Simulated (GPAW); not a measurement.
# TaSi2P4 monolayer in an electric field

Aim: the dipole that a field along the normal induces in TaSi2P4 monolayer.

Main program and level: GPAW 26.7.0; GPAW, PAW setups; layer in a repeated cell with vacuum, relaxation of atoms and in-plane cell, in the first sound run; inputs show where later runs differ.

Most raw output is cut from this account.

## (1) Set-up

The cell holds 7 atoms: 4 P, 2 Si and 1 Ta. Its edges and angles: a = 3.480 Å, b = 3.480 Å, c = 24.746 Å, α = 90.0°, β = 90.0°, γ = 120.0°. Vacuum lies along c.

## (2) Relaxation

The atoms are relaxed first, since the surface dipole, and with it the work function, follows the positions of the outer layers.

Contents of run.py:

```python
import json
import numpy as np
from ase import Atoms
from ase.filters import FrechetCellFilter
from ase.optimize import BFGS
from gpaw import GPAW, PW

slab = Atoms(
    ['P', 'Si', 'P', 'Ta', 'P', 'Si', 'P'],
    positions=[
        [0.00000, 0.00000, 8.00000],
        [-0.00000, 2.00918, 8.64444],
        [-0.00000, 2.00918, 10.75444],
        [0.00000, 0.00000, 12.37296],
        [-0.00000, 2.00918, 13.99147],
        [-0.00000, 2.00918, 16.10147],
        [0.00000, 0.00000, 16.74591]],
    cell=[[3.48, 0.0, 0.0], [-1.74, 3.01377, 0.0], [0.0, 0.0, 24.7459]],
    pbc=[True, True, True],
    magmoms=[0.0, 0.0, 0.0, 1.0, 0.0, 0.0, 0.0])

slab.calc = GPAW(mode=PW(600), xc='PBE', kpts={'size': (9, 9, 1), 'gamma': True},
                 occupations={'name': 'fermi-dirac', 'width': 0.05}, nbands='200%',
                 convergence={'density': 1e-05}, maxiter=200,
                 symmetry={'tolerance': 1e-3}, txt='slab.txt')
result = {}
# The in-plane cell is free; stress needs a cell that repeats along all three vectors
path = []
opt = BFGS(FrechetCellFilter(slab, mask=[1, 1, 0, 0, 0, 1]), maxstep=0.2)
opt.attach(lambda: path.append((slab.get_potential_energy(), slab.positions.tolist(), slab.get_forces().tolist())))
result['relaxed'] = bool(opt.run(fmax=0.02, steps=45))
result['path'] = path
result['cell'] = slab.cell.tolist()
print('in-plane lattice', slab.cell.cellpar().round(4)[[0, 1, 5]])
energy = slab.get_potential_energy()
fermi = slab.calc.get_fermi_level()
v = slab.calc.get_electrostatic_potential().mean((0, 1)) - fermi
n = slab.calc.get_pseudo_density().mean((0, 1))
L = slab.cell[2, 2]
z = np.arange(len(v)) * L / len(v)
low, high = slab.positions[:, 2].min(), slab.positions[:, 2].max()
below, above = np.interp([low - 5.8, high + 5.8], z, v)
slopes = [np.interp(x, z, np.gradient(v, z)) for x in (low - 5.8, high + 5.8)]
eps = np.array([[slab.calc.get_eigenvalues(k, s) for k in range(len(slab.calc.get_ibz_k_points()))]
                for s in range(slab.calc.get_number_of_spins())]) - fermi
top, bottom = eps[eps < 0].max(), eps[eps > 0].min()
dipole = slab.get_dipole_moment()[2]
print(f'energy {energy:.4f} eV, Fermi level {fermi:.4f} eV, dipole {dipole:.5f} e A')
print(f'potential 5.8 A off the faces, from the Fermi level: lower {below:.4f} eV, upper {above:.4f} eV')
print(f'slope of the potential there: lower {slopes[0]:.5f}, upper {slopes[1]:.5f} eV/A')
print(f'nearest levels on the mesh: {top:.4f} and {bottom:.4f} eV')
print('magnetic moment', round(slab.get_magnetic_moment(), 3))
result.update(energy=energy, fermi=fermi, dipole=dipole, below=below, above=above, slopes=slopes, edges=[top, bottom],
              z=z.tolist(), v=v.tolist(), n=n.tolist(), positions=slab.positions.tolist(),
              forces=slab.get_forces(apply_constraint=False).tolist(), moments=slab.get_magnetic_moments().tolist())
json.dump(result, open('result.json', 'w'))
```

Launch:

```
$ OMP_NUM_THREADS=1 OPENBLAS_NUM_THREADS=1 python run.py
```

Elapsed: 36 min, on 1 thread of Arm Neoverse V2, shared host; peak memory 0.88 GiB.

Numbers from this step:

| Item | Value |
| --- | --- |
| dipole along the normal | 2.06e-4 e·Å |
| levels nearest the Fermi level on the mesh | -0.05067, 0.04290 eV from the Fermi level |
| sum of the site moments | 0 μB |

Table of electrostatic potential energy of an electron (without an applied field's), less the Fermi level, planar mean by z:

z (Å), electrostatic potential energy of an electron (without an applied field's), less the Fermi level, planar mean (eV) and a bar from the least value:
```
      0.0        5.4 ##############################
      0.5        5.4 ##############################
      1.0        5.4 ##############################
      1.5        5.4 ##############################
      2.0        5.4 ##############################
      2.5        5.4 ##############################
      3.0        5.4 ##############################
      3.5        5.4 ##############################
      4.0        5.4 ##############################
      4.5        5.4 ##############################
      5.0        5.4 ##############################
      5.5        5.3 ##############################
      6.0        5.0 #############################
      6.5        3.7 ############################
      7.0       -1.3 #####################
      7.5      -12.5 ######
      8.0      -11.8 #######
      8.5      -12.3 #######
      9.0       -6.9 ##############
      9.5        0.5 ########################
     10.0        1.5 #########################
     10.5       -5.3 ################
     11.0      -11.6 #######
     11.5       -6.0 ###############
     12.0      -12.7 ######
     12.5      -17.2 
     13.0       -7.7 #############
     13.5       -8.3 ############
     14.0      -10.4 #########
     14.5       -0.7 ######################
     15.0        1.9 #########################
     15.5       -2.5 ####################
     16.0      -11.3 ########
     16.5      -11.1 ########
     17.0      -14.0 ####
     17.5       -6.5 ##############
     18.0        2.0 ##########################
     18.5        4.6 #############################
     19.0        5.2 ##############################
     19.5        5.3 ##############################
     20.0        5.4 ##############################
     20.5        5.4 ##############################
     21.0        5.4 ##############################
     21.5        5.4 ##############################
     22.0        5.4 ##############################
     22.5        5.4 ##############################
     23.0        5.4 ##############################
     23.5        5.4 ##############################
     24.0        5.4 ##############################
     24.5        5.4 ##############################
```

The pseudo valence density, planar mean by z:

z (Å), pseudo valence density, planar mean (e/Å³) and a bar:
```
        4       0.00 
        5       0.00 
        6       0.02 #
        7       0.21 #########
        8       0.40 #################
        9       0.19 ########
       10       0.17 #######
       11       0.30 #############
       12       0.72 ##############################
       13       0.49 ####################
       14       0.27 ###########
       15       0.15 ######
       16       0.22 #########
       17       0.34 ##############
       18       0.13 ######
       19       0.01 
       20       0.00 
       21       0.00
```

The relaxation lowered the energy of the cell by 2.09 eV (energies extrapolated to zero smearing; the optimiser's log prints free energies). The largest force left on a free atom is 0.011 eV/Å.

## (3) The slab's potential

The work function is the vacuum plateau of the electrostatic potential less the Fermi level; a dipole layer lets the two faces have plateaus of their own.

This step: GPAW, PAW setups; slab in vacuum (GPAW 26.7.0).

The cell differs from the one that the last finished run ended in (c 24.746 → 25.494 Å).

Changes to run.py since step 2:

```diff
@@ -3,4 +3,2 @@
 from ase import Atoms
-from ase.filters import FrechetCellFilter
-from ase.optimize import BFGS
 from gpaw import GPAW, PW
@@ -11,25 +9,18 @@
         [0.00000, 0.00000, 8.00000],
-        [-0.00000, 2.00918, 8.64444],
-        [-0.00000, 2.00918, 10.75444],
-        [0.00000, 0.00000, 12.37296],
-        [-0.00000, 2.00918, 13.99147],
-        [-0.00000, 2.00918, 16.10147],
-        [0.00000, 0.00000, 16.74591]],
-    cell=[[3.48, 0.0, 0.0], [-1.74, 3.01377, 0.0], [0.0, 0.0, 24.7459]],
-    pbc=[True, True, True],
+        [-0.00000, 2.04215, 9.00595],
+        [-0.00000, 2.04215, 11.27335],
+        [0.00000, -0.00000, 12.74675],
+        [-0.00000, 2.04215, 14.22014],
+        [-0.00000, 2.04215, 16.48754],
+        [0.00000, -0.00000, 17.49349]],
+    cell=[[3.53711, -0.0, 0.0], [-1.76856, 3.06323, 0.0], [0.0, 0.0, 25.4935]],
+    pbc=[True, True, False],
     magmoms=[0.0, 0.0, 0.0, 1.0, 0.0, 0.0, 0.0])
 
-slab.calc = GPAW(mode=PW(600), xc='PBE', kpts={'size': (9, 9, 1), 'gamma': True},
+slab.calc = GPAW(mode=PW(400), xc='PBE', kpts={'size': (9, 9, 1), 'gamma': True},
                  occupations={'name': 'fermi-dirac', 'width': 0.05}, nbands='200%',
                  convergence={'density': 1e-05}, maxiter=200,
+                 poissonsolver={'dipolelayer': 'xy'},
                  symmetry={'tolerance': 1e-3}, txt='slab.txt')
 result = {}
-# The in-plane cell is free; stress needs a cell that repeats along all three vectors
-path = []
-opt = BFGS(FrechetCellFilter(slab, mask=[1, 1, 0, 0, 0, 1]), maxstep=0.2)
-opt.attach(lambda: path.append((slab.get_potential_energy(), slab.positions.tolist(), slab.get_forces().tolist())))
-result['relaxed'] = bool(opt.run(fmax=0.02, steps=45))
-result['path'] = path
-result['cell'] = slab.cell.tolist()
-print('in-plane lattice', slab.cell.cellpar().round(4)[[0, 1, 5]])
 energy = slab.get_potential_energy()
```

Run time: 2.4 min. Hardware: 1 thread; peak memory 0.33 GiB.

This step gave:

```
dipole along the normal                    : -1.76e-4 e·Å
levels nearest the Fermi level on the mesh : -0.05069, 0.04291 eV from the Fermi level
upper work function                        : 5.381 eV
lower work function                        : 5.379 eV
```

The electrostatic potential energy of an electron (without an applied field's), less the Fermi level, planar mean oscillates, so the rows of the table below give means over windows of 1.7 Å about each position, cut where the curve ends. Its maxima inside the range that stand out by 2 % of the span (Å: eV): 8.5: -11.0, 10.2: 1.96, 11.9: -5.99, 13.6: -5.99, 15.3: 1.96, 17.0: -11.0. Its minima: 8.1: -14.2, 8.9: -12.4, 11.3: -12.0, 12.7: -18.0, 14.2: -12.0, 16.6: -12.4, 17.4: -14.2.

The electrostatic potential energy of an electron (without an applied field's), less the Fermi level, planar mean by z; means over each step:

```csv
z (Å),"electrostatic potential energy of an electron (without an applied field's), less the Fermi level, planar mean (eV)"
0.85,5.38
2.55,5.38
4.25,5.38
5.95,5.11
7.65,-6.08
9.35,-6.16
11.05,-5.64
12.75,-11.8
14.45,-5.61
16.15,-6.21
17.85,-6.02
19.55,5.11
21.25,5.38
22.95,5.38
24.65,5.38
```

The pseudo valence density, planar mean by z:

| z (Å) | pseudo valence density, planar mean (e/Å³) |
| --- | --- |
| 4.5 | 7.8e-5 |
| 5.0 | 3.4e-4 |
| 5.5 | 0.00145 |
| 6.0 | 0.00642 |
| 6.5 | 0.0275 |
| 7.0 | 0.102 |
| 7.5 | 0.244 |
| 8.0 | 0.307 |
| 8.5 | 0.411 |
| 9.0 | 0.255 |
| 9.5 | 0.179 |
| 10.0 | 0.145 |
| 10.5 | 0.192 |
| 11.0 | 0.263 |
| 11.5 | 0.341 |
| 12.0 | 0.441 |
| 12.5 | 0.889 |
| 13.0 | 0.880 |
| 13.5 | 0.439 |
| 14.0 | 0.339 |
| 14.5 | 0.262 |
| 15.0 | 0.191 |
| 15.5 | 0.145 |
| 16.0 | 0.180 |
| 16.5 | 0.257 |
| 17.0 | 0.412 |
| 17.5 | 0.306 |
| 18.0 | 0.243 |
| 18.5 | 0.101 |
| 19.0 | 0.0271 |
| 19.5 | 0.00628 |
| 20.0 | 0.00143 |
| 20.5 | 3.4e-4 |
| 21.0 | 7.6e-5 |

The potential is flat to 5.3e-5 eV/Å where it is read, so the vacuum is wide enough.

## (4) Field on

A uniform field along the normal polarises the slab; the atoms stay fixed, so this is the electronic response alone.

Changes to run.py since step 3:

```diff
@@ -4,2 +4,3 @@
 from gpaw import GPAW, PW
+from gpaw.external import ConstantElectricField
 
@@ -23,2 +24,3 @@
                  poissonsolver={'dipolelayer': 'xy'},
+                 external=ConstantElectricField(-0.2, [0, 0, 1]),
                  symmetry={'tolerance': 1e-3}, txt='slab.txt')
```

Run time: 9.3 min. Hardware: 1 thread; peak memory 0.59 GiB.

Numbers from this step:

```yaml
dipole_along_the_normal: -0.1372 e·Å
levels_nearest_the_fermi_level_on_the_mesh: -0.05080, 0.04304 eV from the Fermi level
potential_below_the_slab_the_applied_field_s_own_ramp_left_out: 4.237 eV from the Fermi level
potential_above_the_slab_the_applied_field_s_own_ramp_left_out: 6.529 eV from the Fermi level
```

The electrostatic potential energy of an electron (without an applied field's), less the Fermi level, planar mean by z:

```
z (Å)  electrostatic potential energy of an electron (without an applied field's), less the Fermi level, planar mean (eV)
  0.0                                                                                                                5.38
  0.5                                                                                                                4.24
  1.0                                                                                                                4.24
  1.5                                                                                                                4.24
  2.0                                                                                                                4.24
  2.5                                                                                                                4.24
  3.0                                                                                                                4.24
  3.5                                                                                                                4.24
  4.0                                                                                                                4.24
  4.5                                                                                                                4.24
  5.0                                                                                                                4.23
  5.5                                                                                                                4.21
  6.0                                                                                                                4.12
  6.5                                                                                                                3.70
  7.0                                                                                                                1.91
  7.5                                                                                                               -4.76
  8.0                                                                                                               -14.9
  8.5                                                                                                               -11.8
  9.0                                                                                                               -12.9
  9.5                                                                                                               -5.14
 10.0                                                                                                               0.889
 10.5                                                                                                               0.166
 11.0                                                                                                               -8.45
 11.5                                                                                                               -10.4
 12.0                                                                                                               -6.52
 12.5                                                                                                               -15.4
 13.0                                                                                                               -15.1
 13.5                                                                                                               -6.21
 14.0                                                                                                              -10.00
 14.5                                                                                                               -7.62
 15.0                                                                                                                1.09
 15.5                                                                                                                1.92
 16.0                                                                                                               -4.03
 16.5                                                                                                               -11.5
 17.0                                                                                                               -10.2
 17.5                                                                                                               -13.0
 18.0                                                                                                               -2.63
 18.5                                                                                                                4.09
 19.0                                                                                                                5.94
 19.5                                                                                                                6.39
 20.0                                                                                                                6.50
 20.5                                                                                                                6.52
 21.0                                                                                                                6.53
 21.5                                                                                                                6.53
 22.0                                                                                                                6.53
 22.5                                                                                                                6.53
 23.0                                                                                                                6.53
 23.5                                                                                                                6.53
 24.0                                                                                                                6.53
 24.5                                                                                                                6.53
 25.0                                                                                                                6.53
```

The dipole is now -0.137 e Å, against -1.8e-4 in the run without a field.

## (5) In a field

Changes to run.py since step 4:

```diff
@@ -24,3 +24,3 @@
                  poissonsolver={'dipolelayer': 'xy'},
-                 external=ConstantElectricField(-0.2, [0, 0, 1]),
+                 external=ConstantElectricField(-0.1, [0, 0, 1]),
                  symmetry={'tolerance': 1e-3}, txt='slab.txt')
```

Elapsed: 9.5 min, on 1 thread; peak memory 0.59 GiB.

Numbers from this step:

| Property | Result |
| --- | --- |
| dipole along the normal | -0.06865 e·Å |
| levels nearest the Fermi level on the mesh | -0.05072, 0.04294 eV from the Fermi level |
| potential below the slab, the applied field's own ramp left out | 4.808 eV from the Fermi level |
| potential above the slab, the applied field's own ramp left out | 5.954 eV from the Fermi level |

The electrostatic potential energy of an electron (without an applied field's), less the Fermi level, planar mean oscillates, so the rows of the table below give means over windows of 1.7 Å about each position, cut where the curve ends. Its maxima inside the range that stand out by 2 % of the span (Å: eV): 8.6: -11.4, 10.2: 1.71, 11.9: -6.07, 13.6: -5.91, 15.3: 2.20, 17.0: -10.6. Its minima: 8.1: -14.7, 8.9: -12.8, 11.3: -12.1, 12.7: -18.0, 14.2: -11.8, 16.6: -12.0, 17.4: -13.8.

Table of electrostatic potential energy of an electron (without an applied field's), less the Fermi level, planar mean by z; means over each step:

```csv
z (Å),"electrostatic potential energy of an electron (without an applied field's), less the Fermi level, planar mean (eV)"
0.85,4.87
2.55,4.81
4.25,4.81
5.95,4.54
7.65,-6.56
9.35,-6.49
11.05,-5.81
12.75,-11.8
14.45,-5.44
16.15,-5.89
17.85,-5.54
19.55,5.68
21.25,5.95
22.95,5.95
24.65,5.92
```

The dipole is now -0.0686 e Å, against -1.8e-4 in the run without a field.

(Part 1 of 2 ends here.)

[Logs are printed without paths, hosts, clocks, repeated set-up lines and the standing remarks that a program may print on its own settings, such as how far it seeks lower states.]

[Hosts, paths, dates, database ids (printed as entryN), source tags and the programs' standing remarks are cut or masked in the printed files.]
